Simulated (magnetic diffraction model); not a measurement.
# YbBe₄Al₄Tl₄ below its ordering temperature

Space group I4/mmm (no. 139), a = 9.2050 Å, c = 5.3850 Å.

| site | atom | x | y | z |
| --- | --- | --- | --- | --- |
| 8i | Tl | 0.8322 | 1/2 | 1/2 |
| 2a | Yb | 0 | 0 | 0 |
| 8j | Al | 0.2671 | 1/2 | 0 |
| 8f | Be | 1/4 | 3/4 | 3/4 |

This is a made-up structure (elements placed in a structure type, unrelaxed), so the numbers test the method and describe no known phase.

Only Yb is taken to order (form factors of Yb3+); orders and moment sizes are assumed, and not adapted to the symmetry. Radiation: neutrons of λ = 2.567 Å, 3° to 90°; isotropic B of 0.4 Å² (Tl), 0.41 Å² (Yb), 0.51 Å² (Al) and 0.92 Å² (Be). The intensities are simulated: I ∝ L Σ (|F_N|² + |F_M⊥|²) for unpolarised neutrons, with F_M = 2.695 fm/μB × Σ f(s) S exp(2πi Q·r) exp(−B s²) at Q = H ± k (one set where k and −k are equivalent), only the part normal to Q counting and L = 1/(sin²θ cos θ). For collinear order S is the moment m, which repeats by lattice and centring translations R with the sign exp(−2πi k·R). Form factors are spin-only for 3d ions and dipole or tabulated for f ions, scattering lengths are Sears's of 1992, and absorption is left out. A label names one of the reflections at its angle. The strongest nuclear line in the range is 100, and lines under 0.2 are left out.

Above the ordering temperature:

```csv
2θ (°),index,I
22.75,(1 1 0),1.5
32.06,(1 0 1),25.1
32.39,(2 0 0),6.3
46.45,(2 2 0),4.7
52.33,(3 1 0),21.9
56.94,(0 0 2),11.4
57.56,(3 0 1),87.1
62.11,(1 1 2),0.5
67.05,(2 0 2),100.0
67.61,(3 2 1),66.3
67.80,(4 0 0),78.5
72.54,(3 3 0),31.4
76.44,(2 2 2),76.2
76.98,(4 1 1),8.3
77.16,(4 2 0),39.5
80.99,(3 1 2),23.2
```

Below it (cell unchanged):

```tsv
2θ (°)	I
22.75	6.8
32.06	34.2
32.39	8.9
46.22	6.9
46.45	6.0
52.33	23.9
56.94	12.2
57.56	89.1
62.11	3.0
67.05	102.0
67.61	69.0
67.80	79.1
72.54	31.9
76.44	77.7
76.98	10.4
77.16	40.4
80.99	25.8
```

**Question.** Find the propagation vector, then choose among these models:
A. collinear moments along [100], 3.4 μB on Yb
B. collinear moments along [101], 3.4 μB on Yb
C. collinear moments along [010], 3.4 μB on Yb

No line moves, and magnetic intensity falls on nuclear lines such as the one at 32.06°, so the magnetic cell equals the chemical primitive cell: k = 0.

Magnetic intensity, observed (below minus above) and for each model:

| 2θ (°) | index | observed | A | B | C |
| --- | --- | --- | --- | --- | --- |
| 22.75 | (1 1 0) | 5.2 | 5.2 | 6.6 | 5.2 |
| 32.06 | (1 0 1) | 9.1 | 9.1 | 7.5 | 9.1 |
| 32.39 | (2 0 0) | 2.6 | 2.6 | 3.2 | 2.6 |
| 46.45 | (2 2 0) | 1.2 | 1.2 | 1.5 | 1.2 |
| 52.33 | (3 1 0) | 1.9 | 1.9 | 2.4 | 1.9 |
| 62.11 | (1 1 2) | 2.5 | 2.5 | 2.0 | 2.5 |
| 67.05 | (2 0 2) | 2.0 | 2.0 | 1.7 | 2.0 |
| 67.61 | (3 2 1) | 2.7 | 2.7 | 3.0 | 2.7 |

Models A and C match alike on every line, so these data can't choose among them (such ties are often domains of one structure): a powder sees only the angle between collinear moments and the unique axis of a uniaxial spin configuration, and no direction at all where the configuration is cubic.

The structure used: k = (0 0 0), collinear moments along [010], 3.4 μB on Yb.

[Logs are printed without paths, hosts, clocks, repeated set-up lines and the standing remarks that a program may print on its own settings, such as how far it seeks lower states.]
